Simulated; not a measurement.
# Scatterers in a Pb chain started as a zigzag, part 2 of 5

Aim: how strongly do single defects scatter electrons in this chain?

DFT PBE, plane waves, PAW; relaxation of a chain's period (the session's first sound run).

So far. Step 2 (The relaxed wire): The cell's length comes to 4.896 Å with no moment.

## Step 3: The perfect wire

This step: DFT PBE, plane waves, PAW; channels and complex bands of a perfect chain.

At the relaxed period the Bloch states of the perfect chain are found at each energy: those that move forward count the open channels, and those that decay describe how a disturbance dies away inside the wire itself. An energy step of 0.035 eV is under the 0.039 eV that the program asks for its thermal average at 300 K.

Contents of input.yaml:

```yaml
crystal:
  lattice:
    - [9.0, 0.0, 0.0]
    - [0.0, 7.5, 0.0]
    - [0.0, 0.0, 4.8961924835]
  atoms:
    - { symbol: Pb, position: [0.412626798, 0.5, 0.0] }
    - { symbol: Pb, position: [0.587373202, 0.5, 0.5] }
kpoints:
  mp_grid: { grid: [1, 1, 17] }
scf:
  occupations: { method: fermi_dirac, width: 0.05 }
hamiltonian:
  xc: pbe
output:
  transmission:
    e_range: [-2, 2]
    de: 0.035
    kmesh: [1, 1]
    reduced_basis: true
    leads: [[0, 0]]
```

Started as:

```
$ dft run input.yaml --threads 4 --pin off --max-ram 8192MiB --backend cpu --events-out ev --progress --plain --runs-dir out
```

Numbers of over 12 decimals in the logs are rounded to 6 here.

Output:

```text
[...]
Crystal: 2 atoms, lattice volume = 330.493 Å³
Basis set: ecut = 420 eV, 6439 PW (Γ)
Bands: 18, of which v1, the nominal top of the filled ones, is band 14 counted from 1 (13 counted from 0)
Symmetry: 8 space group operations
[...]
k-points: 9 of 17
[...]
SCF iter   1: F=—  HF=-23810.680556 eV  |F-HF|=—  |Δ(HF+E_count)|=         —  Δρ=1.39e-3  dr2=1.93e-2  ethr=1.77e-3  ⟨swp⟩=7.6  Hψ=939  notcnv=0
[...]
SCF iter   7: F=-23810.676441 eV  HF=-23810.676441 eV  |F-HF|=8.25e-9  |Δ(HF+E_count)|=   1.34e-7  Δρ=1.46e-6  dr2=9.38e-9  ethr=3.57e-10  ⟨swp⟩=4.2  Hψ=499  notcnv=0
SCF 1 converged in 7 iterations: F = -23810.676441 eV  dr2 = 9.38e-9
[...]
transmission: 7 of 42 steps passed
transmission: 14 of 42 steps passed
[...]
transmission: 42 of 42 steps passed
SCF converged after 7 iterations
Free energy (F): -23810.676441 eV
[...]
Internal energy: -23810.660246 eV  (E = F + TS)
E sigma→0 (E₀):  -23810.668343 eV
Entropy (-TS):   -0.016194 eV (-8.097 meV/atom)
Fermi energy:    -1.215643 eV
[...]
--- Band table (eV; the first three rows and the last of 9) ---
  k-point 0: bands = [... 10 lower, -10.8369, -7.1050, -1.9635, -1.9427, -0.3126, -0.0624, 1.2808, 1.7784]
  k-point 1: bands = [... 10 lower, -10.8146, -7.1478, -2.0728, -1.9205, -0.3281, 0.1447, 1.2570, 1.7607]
  k-point 2: bands = [... 10 lower, -10.7477, -7.2748, -2.2902, -1.8541, -0.3831, 0.6512, 1.1826, 1.7038]
  k-point 8: bands = [... 10 lower, -9.4668, -9.1326, -2.1515, -1.8837, -0.6230, -0.3146, 2.1894, 2.4883]
--- Transmission ---
  basis      : 595 plane waves across, 7 finite elements along
  points     : 1, standing for a mesh of 1 x 1
  filling    : by the input's occupations and mesh, since the crystals that have channels conduct as metals do. If one of these is a semiconductor, that mesh has misplaced its level
  energies   : 115 from -2.000000 to 1.990000 eV about the Fermi level, 0.035000 eV apart; the leads are filled to 0.000000 eV, and channels, transmission and decay are at -0.005000 eV
  crystal 0  : Pb2, at the sites [0, 0], period 4.8962 Å: whole cells are its period
    offset         : up to 0.0000 Å between an atom of the period and one for which it stands
    filled         : 4.1 meV under the level at which it is neutral
    channels       : 2.000000e0 a spin
    conductance    : 2.2957e14 S/m² at 300 K; may be off by some 0.0 % by where its bands' edges are placed, 0.0 % from the distance to neutral
```

Wall time 54 s (4 threads of Arm Neoverse N1, shared host); peak memory 0.83 GiB; 3.3 min of CPU time.

The column dr2 measures how far the density is from self-consistency, as an energy; F and HF (Harris–Foulkes) agree once it is small.

This step gave:

```yaml
energy_at_zero_smearing: -23810.6683 eV
channels_at_the_energy_nearest_the_fermi_level_one_spin: 2
conductance_of_the_lead_as_this_run_defines_it: 2.000 G₀
band_gap: 0 eV
```

Table of open channels of the lead, one spin by energy, zero at the Fermi level:

```tsv
energy (eV)	open channels of the lead, one spin
-2.00	0
-1.90	0
-1.79	0
-1.69	0
-1.58	0
-1.48	0
-1.37	2
-1.23	2
-1.12	2
-1.02	2
-0.92	2
-0.81	2
-0.70	2
-0.60	2
-0.49	2
-0.39	2
-0.28	2
-0.18	2
-0.07	2
-0.01	2
0.07	2
0.17	2
0.28	2
0.38	2
0.48	2
0.59	2
0.69	2
0.80	2
0.91	1
1.01	1
1.11	1
1.22	2
1.36	2
1.47	2
1.57	2
1.68	2
1.78	2
1.89	2
1.99	2
```

The slowest values at each energy, most degenerate partners merged, listed up to 1.5 1/Å. The Im kz of the slowest decaying states by energy, zero at the Fermi level:

```tsv
energy (eV)	decay 1 (Å⁻¹)	decay 2 (Å⁻¹)	decay 3 (Å⁻¹)	decay 4 (Å⁻¹)
-2.000	0.262	0.557	0.939	1.20
-1.790	0.215	0.511	0.915	1.18
-1.615	0.163	0.468	0.893	1.16
-1.405	0.0431	0.411	0.866	1.14
-1.195	0.343	0.838	1.11	1.21
-0.985	0.256	0.808	1.09	1.18
-0.810	0.146	0.782	1.07	1.16
-0.600	0.0758	0.749	1.04	1.13
-0.390	0.105	0.713	1.01	1.11
-0.215	0.117	0.682	0.991	1.08
-0.005	0.123	0.641	0.963	1.06
0.205	0.122	0.596	0.934	1.03
0.415	0.116	0.545	0.904	0.998
0.590	0.106	0.496	0.878	0.973
0.800	0.0886	0.418	0.845	0.942
1.010	0.0589	0.253	0.812	0.909
1.185	0.277	0.782	0.881	0.973
1.395	0.283	0.745	0.845	0.948
1.605	0.279	0.706	0.807	0.922
1.815	0.268	0.665	0.767	0.896
```

By hand: the program gives 2.2957 × 10^14 S/m² over the cell's cross-section of 67.50 Å² = 6.750 × 10^-19 m², so one cell conducts 1.550 × 10^-4 S. Divided by G0 = 2e²/h = 7.748 × 10^-5 S this is 2.00 G0, a resistance of 6.45 kΩ.

At the computed energy nearest the Fermi level there are 2 channels a spin, and the thermal average gives 2.00 G₀.

## Step 4: Relaxation of the scattering region, 16 atoms

This step: DFT PBE, plane waves, PAW; relaxation of a junction in a chain, ends held.

System of this step: Pb chain started as a zigzag, NO placed at the side, top site. The cell holds 16 atoms: 14 Pb, 1 N and 1 O. Cell: a = 9.000 Å, b = 7.500 Å, c = 34.273 Å, α = 90.0°, β = 90.0°, γ = 90.0°. Regions: held atoms, 12 atoms (12 Pb); free atoms, 4 atoms (2 Pb, 1 N and 1 O). Vacuum lies along a and b. The structure's axis is c.

4 atoms at the defect are free to relax, while 12 stay where the perfect chain has them, so that the ends still repeat as a lead.

Contents of input.yaml:

```yaml
crystal:
  lattice:
    - [9.0, 0.0, 0.0]
    - [0.0, 7.5, 0.0]
    - [0.0, 0.0, 34.2733473845]
  atoms:
    - { symbol: Pb, position: [0.412626798, 0.5, 0.0] }
    - { symbol: Pb, position: [0.587373202, 0.5, 0.071428571] }
    - { symbol: Pb, position: [0.412626798, 0.5, 0.142857143] }
    - { symbol: Pb, position: [0.587373202, 0.5, 0.214285714] }
    - { symbol: Pb, position: [0.412626798, 0.5, 0.285714286] }
    - { symbol: Pb, position: [0.587373202, 0.5, 0.357142857] }
    - { symbol: Pb, position: [0.412626798, 0.5, 0.428571429] }
    - { symbol: Pb, position: [0.587373202, 0.5, 0.5] }
    - { symbol: Pb, position: [0.412626798, 0.5, 0.571428571] }
    - { symbol: Pb, position: [0.587373202, 0.5, 0.642857143] }
    - { symbol: Pb, position: [0.412626798, 0.5, 0.714285714] }
    - { symbol: Pb, position: [0.587373202, 0.5, 0.785714286] }
    - { symbol: Pb, position: [0.412626798, 0.5, 0.857142857] }
    - { symbol: Pb, position: [0.587373202, 0.5, 0.928571429] }
    - { symbol: "N", position: [0.412626798, 0.780653333, 0.428571429], spin: 0.3 }
    - { symbol: O, position: [0.412626798, 0.936653333, 0.443160024], spin: 0.3 }
magnetization:
  spin_polarized: true
kpoints:
  mp_grid: { grid: [1, 1, 2] }
scf:
  occupations: { method: fermi_dirac, width: 0.05 }
hamiltonian:
  xc: pbe
relax:
  constraints: [{ sites: [0, 1, 2, 3, 4, 5, 8, 9, 10, 11, 12, 13] }]
  f_tol: 0.03
  max_steps: 40
```

Output:

```text
Engine: dft, aarch64-unknown-linux-gnu
Pseudopotentials: kind: paw
Pseudopotential: Pb, paw, valence charge 14, recommended cutoff 420 eV (normal), Pb.paw
Pseudopotential: N, paw, valence charge 5, recommended cutoff 420 eV (normal), N.paw
Pseudopotential: O, paw, valence charge 6, recommended cutoff 420 eV (normal), O.paw
Functional definition: PBE
  parameter kappa = 0.804
  parameter beta = 0.066725
  exchange = pbe_x(kappa = kappa, mu = beta*pi^2/3)
  correlation = pbe_c(beta = beta)
Crystal: 16 atoms, lattice volume = 2313.451 Å³
Basis set: ecut = 420 eV, 45217 PW (Γ), exchange–correlation on 128×108×480 points (8 copies of the dense FFT grid, shifted against one another)
Bands: 125, of which v1, the nominal top of the filled ones, is band 104 counted from 1 (103 counted from 0)
Symmetry: 1 space group operations
Space group: P1 (ITA 1), of the structure as read, at distance tolerance 1.3e-4 Å
Magnetic group: BNS 1.1 (UNI 1), of the structure as read, at distance tolerance 1.3e-4 Å
k-points: 2
Non-local potential: Pb, projectors of the file, l = 0: 2, l = 1: 2, l = 2: 2, l = 3: 2
Non-local potential: N, projectors of the file, l = 0: 2, l = 1: 2, l = 2: 1
Non-local potential: O, projectors of the file, l = 0: 2, l = 1: 2, l = 2: 1
PAW form: soft (Blöchl's): semilocal exchange-correlation on the pseudo side does not see the compensation charge
PAW one-centre angular grid: Pb, 590 points (default); XC on 64 Gauss nodes
PAW one-centre angular grid: N, 110 points (default); XC on 64 Gauss nodes
PAW one-centre angular grid: O, 110 points (default); XC on 64 Gauss nodes
Initial density: superposition of atomic densities (neutral atoms: chi_scale 0, normalization atom)
Starting moments: Σ|m| = 0.6 μB on 2 of 16 sites
Initial wavefunctions: pseudopotential atomic-orbital guess
Functional: x = pbe(κ = 0.804, μ = 0.219515), c = pbe(β = 0.066725)
SCF iter   1: F=—  HF=-167626.700193 eV  |F-HF|=—  |Δ(HF+E_count)|=         —  Δρ=1.58e-2 (↑1.22e-2 ↓1.58e-2)  dr2=4.30e1  dr2_m=1.10e-1  M=0.046 μB ∫|m|=0.139 μB  β_m=0.30  ethr=3.10e-3  ⟨swp⟩=7.0  Hψ=2186  notcnv=0  defer=2
preconditioner: auto → LDOS  [metal: Δε(μ)=0.074 eV  Ē_g=14.695 eV  σ=0.050 eV  W_gap=0.36  n_scr=238 (ndim 8)  ℏωp=11.0 eV  f_vac=0.595  D(μ)=14.41/eV (n_scr^D=42)]
spin=Collinear: LDOS preconditioning applied to the charge; magnetization (m = ρ↑ − ρ↓) channel mixes plain (no charge-response kernel on spin).
SCF iter   2: F=—  HF=-167623.056025 eV  |F-HF|=—  |Δ(HF+E_count)|=    3.64e0  Δρ=5.27e-3 (↑5.27e-3 ↓5.00e-3)  dr2=6.29e0  dr2_m=1.52e-2  M=0.327 μB ∫|m|=0.469 μB  β_m=0.30  ethr=3.10e-3  ⟨swp⟩=3.0  Hψ=1088  notcnv=0  defer=20
[...]
relax step  40: F+E_penalty+E_count = -167623.56027468 eV  Δ(F+E_penalty+E_count) = -6.738e-3 eV  max|allowed force component| = 8.907e-2 eV/Å  Δτ_max = 0.0962 Å  (17 SCF iters, accepted)
Step failed. What follows is not a result of the run: it is the report of the last solve that finished, which converged after 17 SCF iterations.
Magnetization: -0.0003 μB (103.4999 up, 103.5001 down)
Absolute magnetization: 0.0009 μB (∫|ρ↑−ρ↓|, with the PAW one-centre terms)
Spin contamination: 0.0000 ħ² per cell (⟨S²⟩ above its minimum at these occupations)
Per-site moments (μB) at R_I (Å): [(-1.6032667813765087e-5, 1.200270), (-1.311018775566078e-5, 1.200270), (2.169940313632992e-5, 1.200270), (-2.799213848322931e-5, 1.200270), (-1.565184355896166e-5, 1.200270), (3.603169636997635e-6, 0.994413), (-1.5001505116331529e-6, 0.974878), (1.6543345680232388e-5, 1.232490), (-8.82883052180963e-6, 1.200270), (-1.6469163216997786e-5, 1.200270), (1.950724362539819e-5, 1.200270), (-8.32650671042014e-6, 1.200270), (-1.4434387398255403e-5, 1.200270), (2.0906415142915147e-5, 1.200270), (-3.114624405951069e-5, 0.496961), (-4.068152022684498e-5, 0.496961)]
Free energy (F): -167623.560275 eV
Harris-Foulkes:  -167623.560275 eV  (|F-HF|=1.16e-10)
Internal energy: -167623.436341 eV  (E = F + TS)
E sigma→0 (E₀):  -167623.498308 eV
Entropy (-TS):   -0.123934 eV (-7.746 meV/atom)
Fermi energy:    -1.175367 eV
--- Per-component energies (eV) ---
  E_band       = -2952.841941
  E_kinetic    = 4337.417554
  E_local      = -39167.095355  (includes V_loc(G=0)·N_el)
  E_nonlocal   = 4989.233152
  E_hartree    = 16818.732233
  E_xc         = -3198.598047
  E_vxc        = -1989.651869  (∫ρ·V_xc dr)
  E_paw        = -145973.944465  (= ΣΔE_a)
  E_vpaw       = -4760.213164  (= ΣTr[D̂ρ^β])
  E_aug_tail   = 0.003180  (compensation charges beyond the density's cutoff)
  E_ewald      = -5429.184593
  E_smearing   = -0.123934  (= −TS)
  E_closure    = 0.000000  (closes the sum)
  Σ components = -167623.560275   (vs F -167623.560275, Δ=0.00e0)
--- Forces (eV/Å), atoms counted from 1 ---
  atom   1  Pb    -0.00396319     0.00630536    -0.00941756
  atom   2  Pb     0.04648492    -0.00793545    -0.05893928
  atom   3  Pb     0.01600068     0.00145304     0.14836767
  atom   4  Pb     0.05823731     0.02005603    -0.06631582
  atom   5  Pb    -0.37944217    -0.00499410    -0.29235039
  atom   6  Pb     0.26442979     0.01282004     0.60757687
  atom   7  Pb    -0.02064041     0.01755121    -0.03962789
  atom   8  Pb     0.03069539     0.00263261    -0.00947015
[...]
atom  13  Pb     0.02179273     0.00005231    -0.05016457
  atom  14  Pb    -0.02917336    -0.00245719     0.05113576
  atom  15  N      0.06034937    -0.08907192     0.00271853
  atom  16  O     -0.00234368     0.03315127    -0.01755727
  max |Σ_I F_I| component: 7.44e-5 eV/Å
End of that report.
Error: geometry relaxation did not converge after 40 steps: max|allowed force component| = 8.91e-2 eV/Å (threshold 3.0e-2). Raise `relax.max_steps` over both its present limit and 40, loosen `relax.f_tol`, or start from a geometry closer to equilibrium. Where this run's directory can be resumed (`checkpoint.write`), a resume goes on for up to `relax.max_steps` more
```

Run time: 36 min. Hardware: 4 threads; peak memory 5 GiB.

No converged result was reached; the numbers in the log don't describe the system.

The program's message: “Error: geometry relaxation did not converge after 40 steps: max|allowed force component| = 8.91e-2 eV/Å (threshold 3.0e-2). Raise `relax.max_steps` over both its present limit and 40, loosen `relax.f_ …”

[end of part 2 of 5]

[Logs are printed without paths, hosts, clocks, repeated set-up lines and the standing remarks that a program may print on its own settings, such as how far it seeks lower states.]

[Hosts, paths, dates, database ids (printed as entryN), source tags and the programs' standing remarks are cut or masked in the printed files.]
